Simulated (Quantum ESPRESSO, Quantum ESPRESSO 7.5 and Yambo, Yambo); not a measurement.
# WO2 (2H monolayer): G0W0 with and without spin-orbit coupling

Wanted: the effect of spin-orbit coupling on the quasiparticle gap of WO2 (2H monolayer).

Method: PBE and many-body steps on it, plane waves, in Quantum ESPRESSO 7.5 and Yambo 5.3.0.

## 1. Starting point

The cell holds 3 atoms: 1 W and 2 O. Its edges and angles: a = 2.834 Å, b = 2.834 Å, c = 15.000 Å, α = 90.0°, β = 90.0°, γ = 120.0°. Vacuum lies along c.

The structure was relaxed with PBE. The runs that relaxed it are not among those shown. Spin-orbit coupling is left out unless a step names it.

## 2. Empty states on the mesh, 9×9×1 mesh, 95 bands

This step: Quantum ESPRESSO 7.5; DFT, PBE, plane waves, norm-conserving pseudopotentials.

The sums over transitions need many empty states on a uniform mesh; this step solves for them.

pw.in reads:

```
&control
  calculation = 'nscf'
  prefix = 'x'
  outdir = 'o'
  pseudo_dir = 'pseudo'
/
&system
  ibrav = 0
  nat = 3
  ntyp = 2
  ecutwfc = 72.0
  nbnd = 95
  force_symmorphic = .true.
/
&electrons
  conv_thr = 1e-9
  electron_maxstep = 80
  diago_full_acc = .true.
  diago_thr_init = 5e-6
/
ATOMIC_SPECIES
  W 183.84 W.upf
  O 15.999 O.upf
CELL_PARAMETERS angstrom
  2.8338683982 -0.0000000000 0.0000000000
  -1.4169341991 2.4542020238 0.0000000000
  0.0000000000 0.0000000000 15.0000000000
ATOMIC_POSITIONS crystal
  W 0.3333333333 0.6666666667 0.5000000000
  O 0.6666666667 0.3333333333 0.5822991470
  O 0.6666666667 0.3333333333 0.4177008530
K_POINTS automatic
  9 9 1 0 0 0
```

Launch:

```
$ OMP_NUM_THREADS=1 mpirun -n 4 pw.x -nk 4 -in pw.in > pw.out
```

Log:

```text
Program PWSCF v.7.5 starts

     This program is part of the open-source Quantum ESPRESSO suite
     for quantum simulation of materials; please cite
         "P. Giannozzi et al., J. Phys.:Condens. Matter 21 395502 (2009);
         "P. Giannozzi et al., J. Phys.:Condens. Matter 29 465901 (2017);
         "P. Giannozzi et al., J. Chem. Phys. 152 154105 (2020);
     in publications or presentations arising from this work. More details at

     Atomic positions and unit cell read from directory:
     o/x.save/

     Message from routine setup:
[...]
39.3794  39.5236  40.5176  41.0095  41.0854  41.5956  41.5986  41.6875
    42.0588  42.6283  43.0218  43.3872  43.8456  44.0189  44.7172  44.7270
    44.8356  45.1365  46.0277  46.5509  46.8813  46.9994  47.2609

          k = 0.0000 0.3849 0.0000 (  7248 PWs)   bands (ev):

     [... further k-points ...]

     highest occupied, lowest unoccupied level (ev):     0.0510    1.4166

     XML data file, pseudopotentials, collected wavefunctions

=------------------------------------------------------------------------------=
   JOB DONE.
=------------------------------------------------------------------------------=
```

Wall time 19 s (4 MPI ranks of Arm Neoverse V1, shared host); peak memory 0.48 GiB; 77 s of CPU time.

This step gave:

```
gap                                                           : 1.366 eV
k of the valence top                                          : 0, 0, 0
k of the conduction bottom                                    : 0.3333, 0.3333, 0
least direct gap                                              : 1.896 eV
k points computed                                             : 12
lowest point of the top converged band, above the valence top : 46.33 eV
```

On this mesh the gap is 1.366 eV.

The density comes from a self-consistent run that is not shown.

## 3. Conversion and set-up

This step: Yambo 5.3.0; conversion and set-up on PBE, plane waves, norm-conserving pseudopotentials.

The states are converted to the many-body program's format and the q mesh is built.

Launch:

```
$ (cd o/x.save; p2y > p2y.log; mv SAVE ../..); yambo > setup.log
```

Log:

```text
 Yambo, version 5.3.0

 [02] CORE Variables Setup
 =========================

  [02.01] Unit cells
  ==================

  Cell kind             :  HCP
  Atoms in the cell     :  W  O
  number of W  atoms    :  1
  number of O  atoms    :  2

  List of atomic masses
  Mass of W     :  183.8400
  Mass of O     :  15.99900

  List of atomic coordinates    : [cc]
  W1       : -0.26776E-09   3.0918       14.173      order 1
  O1       :   2.67762   1.54592  16.50579  order 2
  O2       :   2.67762   1.54592  11.84010  order 3

[...]
K/Q-points units:
 rlu = crystal or reduced units; cc = cartesian coordinates; iku = interal k-units

 Q [ 1]         [rlu]:  0.000000  0.000000  0.000000
 Q [ 2]         [rlu]: -0.28403E-17  0.11111       0.0000
 Q [ 3]         [rlu]: -0.56806E-17  0.22222       0.0000
[...]
Q [ 8]         [rlu]:  0.111111  0.333333  0.000000
 Q [ 9]         [rlu]:  0.111111  0.444444  0.000000
 Q [10]         [rlu]:  0.222222  0.222222  0.000000
 Q [11]         [rlu]:  0.222222  0.333333  0.000000
 Q [12]         [rlu]:  0.333333  0.333333  0.000000

  [03.01] X indexes
  =================

   [03.01.01] Sigma indexes
   ========================

 [06] Game Over & Game summary
```

## 4. Scalar-relativistic

G0W0 replaces the xc potential by the self-energy, built once from these orbitals. Only a window of levels is corrected, while the sums run over the empty bands that the input names.

This step: G0W0 on PBE, plane waves, norm-conserving pseudopotentials.

gw1.in reads:

```
HF_and_locXC
gw0
dyson
ppa
em1d
rim_cut
rim_w
RandQpts= 3000000
RandGvec= 100 RL
CUTGeo= "slab z"
RandGvecW= 9 RL
EXXRLvcs= 72 Ry
VXCRLvcs= 288 Ry
Chimod= "HARTREE"
% BndsRnXp
 1 | 95 |
%
NGsBlkXp= 10.5 Ry
% LongDrXp
 1 | 1 | 0 |
%
% GbndRnge
 1 | 95 |
%
DysSolver= "n"
ExtendOut
PPAPntXp= 27.21138 eV
% QPkrange
 1 | 1 | 12 | 15 |
 12 | 12 | 12 | 15 |
%
```

Launch:

```
$ OMP_NUM_THREADS=1 mpirun -n 4 yambo -F gw1.in -J gw1 -C gw1 > gw1.log
```

Log:

```text
 Yambo, version 5.3.0

 [02] CORE Variables Setup
 =========================

  [... cell, symmetries and grids as in the set-up ...]

  [02.05] Energies & Occupations
  ==============================

  [X] === General ===
  [X] Electronic Temperature                        :  0.000000  0.000000 [eV K]
  [X] Bosonic    Temperature                        :  0.000000  0.000000 [eV K]
  [X] Finite Temperature mode                       : no
  [X] El. density                                   :  0.24923E+24 [cm-3]
  [X] Fermi Level                                   :  0.051031 [eV]

  [X] === Gaps and Widths ===
  [X] Conduction Band Min                           :  1.365551 [eV]
  [X] Valence Band Max                              :  0.000000 [eV]
  [X] Filled Bands                                  :  13
  [X] Empty Bands                                   :   14   95
  [X] Direct Gap                                    :  1.895810 [eV]
  [X] Direct Gap localized at k                     :  1
  [X] Indirect Gap                                  :  1.365551 [eV]
  [X] Indirect Gap between kpts                     :   1  12
  [X] Last valence band width                       :  2.213142 [eV]
  [X] 1st conduction band width                     :  1.799583 [eV]

 [03] Transferred momenta grid and indexing
 ==========================================

 IBZ Q-points                                      :  12
 BZ  Q-points                                      :   81

 K/Q-points units:
 rlu = crystal or reduced units; cc = cartesian coordinates; iku = interal k-units

 Q [ 1]         [rlu]:  0.000000  0.000000  0.000000
 Q [ 2]         [rlu]: -0.28403E-17  0.11111       0.0000
 Q [ 3]         [rlu]: -0.56806E-17  0.22222       0.0000
 Q [ 4]         [rlu]: -0.85209E-17  0.33333       0.0000
 Q [ 5]         [rlu]: -0.11361E-16  0.44444       0.0000
 Q [ 6]         [rlu]:  0.111111  0.111111  0.000000
 Q [ 7]         [rlu]:  0.111111  0.222222  0.000000
 Q [ 8]         [rlu]:  0.111111  0.333333  0.000000
 Q [ 9]         [rlu]:  0.111111  0.444444  0.000000
 Q [10]         [rlu]:  0.222222  0.222222  0.000000
 Q [11]         [rlu]:  0.222222  0.333333  0.000000
 Q [12]         [rlu]:  0.333333  0.333333  0.000000

 [04] Coloumb potential Random Integration (RIM)
 ===============================================

 Performing RIM of v_slab

  [04.01] RIM initialization
  ==========================

  * Diagonal components only detected *

  8 x (sBL volume)        :  0.034799 [a.u.]
  sBZ random points       :  3000000
  Points outside the sBZ  :  24000829
  RL volume               :  0.352340 [a.u.]
  Integrated volume       :  0.352328 [a.u.]

  [04.02] RIM integrals
  =====================

  Gamma point sphere radius             :  0.035345 [a.u.]
  Points outside the sphere             :  2398884
  [Int_sBZ(q=0) 1/q^2]*(Vol_sBZ)^(-1/3) =:  7.418172
                                 should be <:  7.795600

  Summary of Coulomb integrals for non-metallic bands |Q|[au] RIM/Bare

  Q [1] 0.100000E-4 0.951585 * Q [2] 0.150532 0.967599
  Q [6] 0.260729 1.014931 * Q [3] 0.301064 1.017546
  Q [7] 0.398270 1.015770 * Q [4] 0.451595 1.013631
  Q [10] 0.521457 1.010901 * Q [8] 0.542750 1.010222
  Q [5] 0.602127 1.008515 * Q [11] 0.656153 1.007207
  Q [9] 0.689823 1.006561 * Q [12] 0.782186 1.005092
  Non-periodic chartesian directions : none
  Optical renormalization            :  28.34589 [au]
  Polarizability dimension           : length

 [05] Coloumb potential CutOffslab
 =================================

 Cut directionsZ
 Slab Cutoff:Z
 Symmetry test passed : yes

 [06] Dipoles
 ============

  [06.01] Setup: observables and procedures
  =========================================

  [WARNING] [x,Vnl] slows the Dipoles computation. To neglect it rename the ns.kb_pp file

 [07] Dynamic Dielectric Matrix (PPA)
 ====================================

 [WR./gw1//ndb.pp]---------------------------------------------------------------
[...]
<13|nlXC|13> = -19.11288  0.74519E-17 <13|lXC|13> = -17.93173 -0.94408E-16
 <14|nlXC|14> = -15.07290  0.26343E-17 <14|lXC|14> = -19.50759  0.000000
 <15|nlXC|15> = -15.07291 -0.59761E-18 <15|lXC|15> = -19.50759 -0.18882E-15

  Corrections @ K [12] :  [eV]
 <12|nlXC|12> = -25.21103  0.20627E-16 <12|lXC|12> = -19.65367 -0.94408E-16
 <13|nlXC|13> = -18.70293 -0.14077E-16 <13|lXC|13> = -17.41324 -0.94408E-16
 <14|nlXC|14> = -13.20215  0.21472E-17 <14|lXC|14> = -17.72521  0.11801E-15
 <15|nlXC|15> = -12.39557  0.10351E-17 <15|lXC|15> = -19.40753  0.82607E-16

  [08.01] Hartree-Fock occupations report
  =======================================

  [Hartree-Fock] === General ===
  [Hartree-Fock] Electronic Temperature             :  0.000000  0.000000 [eV K]
  [Hartree-Fock] Bosonic    Temperature             :  0.000000  0.000000 [eV K]
  [Hartree-Fock] Finite Temperature mode            : no
  [Hartree-Fock] El. density                        :  0.24923E+24 [cm-3]
  [Hartree-Fock] Fermi Level                        :  0.051031 [eV]

  [Hartree-Fock] === Gaps and Widths ===
  [Hartree-Fock] Conduction Band Min                :  1.959175 [eV]
  [Hartree-Fock] Valence Band Max                   : -0.418874 [eV]
  [Hartree-Fock] Filled Bands                       :  13
  [Hartree-Fock] Empty Bands                        :   14   95
  [Hartree-Fock] Direct Gap                         :  2.378049 [eV]
  [Hartree-Fock] Direct Gap localized at k          :  2
  [Hartree-Fock] Indirect Gap                       :  2.378049 [eV]
  [Hartree-Fock] Indirect Gap between kpts          :  2  2
  [Hartree-Fock] Last valence band width            :  2.467908 [eV]
  [Hartree-Fock] 1st conduction band width          :  4.371320 [eV]

 [09] Dyson equation: Newton solver
 ==================================

  [09.01] RIM-W interpolation
  ===========================

  [WARNING] RIM-W works only for 2D semiconductors with slab cutoff
  Found compatible q grid: 2D
  q_min[ 1 ]:  0.11111      0.10465E-11   0.0000     [rlu]
   0.111111  0.055556  0.000000 [iku]
  q_min[ 2 ]:  0.28403E-17  0.11111       0.0000     [rlu]
   0.28403E-17  0.11111       0.0000     [iku]
  G-vectors :   9
  G-vectors loaded:   63
  Number of interpolated frequencies:  2

  Evaluating coefficients q = 0
  Evaluating coefficients q = 0

  [09.02] RIM-W integrals
  =======================

  8 x (sBL volume)        :  0.034799 [a.u.]
  sBZ random points       :  3000000
  Points outside the sBZ  :  24000829
  RL volume               :  0.352340 [a.u.]
  Integrated volume       :  0.352328 [a.u.]

  [09.03] RIM integrals
  =====================

  Comparison between head Wc = W - v averages: < Wc > [au] RIM-W/RIM

   < -Wc [Q = 1] > 0.263993E-1 0.287479E-4 * < -Wc [Q = 2] > 0.004821 0.004672
   < -Wc [Q = 3] > 0.931663E-3 0.914361E-3 * < -Wc [Q = 4] > 0.323610E-3 0.320211E-3
   < -Wc [Q = 5] > 0.148199E-3 0.147219E-3 * < -Wc [Q = 6] > 0.001339 0.001309
   < -Wc [Q = 7] > 0.451965E-3 0.446501E-3 * < -Wc [Q = 8] > 0.197447E-3 0.196038E-3
   < -Wc [Q = 9] > 0.101517E-3 0.101037E-3 * < -Wc [Q = 10] > 0.220596E-3 0.219003E-3
   < -Wc [Q = 11] > 0.117265E-3 0.116715E-3 * < -Wc [Q = 12] > 0.710248E-4 0.707880E-4

  Comparison between head Wc = W - v averages: < Wc > [au] RIM-W/RIM

   < -Wc [G = 1,G`=0] > 0.263993E-1 0.287479E-4 * < -Wc [G = 2,G`=0] >-0.001676 0.000000
   < -Wc [G = 3,G`=0] >-0.001676 0.000000 * < -Wc [G = 4,G`=0] > 0.762692E-4  0.00000
   < -Wc [G = 5,G`=0] > 0.762692E-4  0.00000 * < -Wc [G = 6,G`=0] > 0.265051E-4  0.00000
   < -Wc [G = 7,G`=0] > 0.265051E-4  0.00000 * < -Wc [G = 8,G`=0] >-0.153723E-4  0.00000
   < -Wc [G = 9,G`=0] >-0.153723E-4  0.00000

 [10] G0W0 (W PPA)
 =================

 [  GW  ] Bands range     :    1   95
 [GW/PPA] G damping       :  0.100000 [eV]

 QP @ state[ 1 ] K range:  1  1
 QP @ state[ 1 ] b range:  12  15
 QP @ state[ 2 ] K range:  12  12
 QP @ state[ 2 ] b range:  12  15

  Sc/G bands                                       :    1   95
  Sc/G damping                                     :  0.100000 ev
  Sc bands terminator                              : no
  Sx RL components                                 :   7295

  QP @ state[ 1 ] K range                          :  1  1
  QP @ state[ 1 ] b range                          :  12  15
  QP @ state[ 2 ] K range                          :  12  12
  QP @ state[ 2 ] b range                          :  12  15
  GF energies kind                                 : Perdew, Burke & Ernzerhof(X)+Perdew, Burke & Ernzerhof(C)
  GF WF`s kind                                     : Perdew, Burke & Ernzerhof(X)+Perdew, Burke & Ernzerhof(C)
  Xs energies kind                                 : Perdew, Burke & Ernzerhof(X)+Perdew, Burke & Ernzerhof(C)
  Xs WF`s kind                                     : Perdew, Burke & Ernzerhof(X)+Perdew, Burke & Ernzerhof(C)

 [14] Game Over & Game summary
```

Numbers from this step:

* G0W0 gap on the points computed: 2.680 eV
* starting gap on the mesh: 1.366 eV
* k of the valence top: 0, 0, 0
* k of the conduction bottom: 0.3333, 0.3333, 0
* least direct G0W0 gap on the computed points: 3.355 eV
* Z at the valence top: 0.7783
* Z at the conduction bottom: 0.7859

The gap on the mesh goes from 1.37 eV to 2.68 eV, a correction of +1.31 eV.

## 5. Empty states on the mesh, 9×9×1 mesh, 190 bands

This step: Quantum ESPRESSO 7.5; DFT, PBE with spin-orbit coupling, plane waves, norm-conserving pseudopotentials.

Changes to pw.in since step 2:

```diff
@@ -11,4 +11,6 @@
   ecutwfc = 72.0
-  nbnd = 95
+  nbnd = 190
   force_symmorphic = .true.
+  noncolin = .true.
+  lspinorb = .true.
 /
```

Launch:

```
$ OMP_NUM_THREADS=1 mpirun -n 4 pw.x -nk 4 -in pw.in > pw.out
```

Log:

```text
[banner, memory and clock lines left out]
Program PWSCF v.7.5 starts

     Atomic positions and unit cell read from directory:
     o/x.save/

     Message from routine setup:
     using ibrav=0 with symmetry is DISCOURAGED, use correct ibrav instead

     G-vector sticks info

     bravais-lattice index     =            0
     lattice parameter (alat)  =       5.3552  a.u.
     unit-cell volume          =     704.0084 (a.u.)^3
     number of atoms/cell      =            3
     number of atomic types    =            2
     number of electrons       =        26.00
[...]
[... 12 further rows ...]
[...]
45.2891  45.2891  46.3527  46.3527  46.6370  46.6376

          k = 0.0000 0.2566 0.0000 (  7249 PWs)   bands (ev):

[...]
23.8742  23.8742  24.2727  24.2727  24.7522  24.7522  25.9298  25.9298
     [... 12 further rows ...]
    44.8440  44.8440  45.1507  45.1507  46.0292  46.0292  46.5533  46.5533
    46.8762  46.8762  47.0090  47.0090  47.2616  47.2616

          k = 0.0000 0.3849 0.0000 (  7248 PWs)   bands (ev):

     [... further k-points ...]

     highest occupied, lowest unoccupied level (ev):     0.0422    1.3926

     XML data file, pseudopotentials, collected wavefunctions
```

Elapsed: 2 min, on 4 MPI ranks; peak memory 1.2 GiB.

Numbers from this step:

```
gap                                                           : 1.350 eV
k of the valence top                                          : 0, 0, 0
k of the conduction bottom                                    : 0.3333, 0.3333, 0
least direct gap                                              : 1.690 eV
k points computed                                             : 12
lowest point of the top converged band, above the valence top : 46.36 eV
```

On this mesh the gap is 1.350 eV.

The density comes from a self-consistent run that is not shown, made with spin-orbit coupling and fully relativistic files.

[end of part 1 of 2]

[Paths, hosts, dates, memory and timing lines, banners, echoed tables and standing remarks are left out of the program output.]

[Logs are printed without paths, hosts, clocks, repeated set-up lines and the standing remarks that a program may print on its own settings, such as how far it seeks lower states.]

[Runs of the session that timed out or met a known fault of the program may be left out.]

[Hosts, paths, dates, database ids (printed as entryN), source tags and the programs' standing remarks are cut or masked in the printed files.]
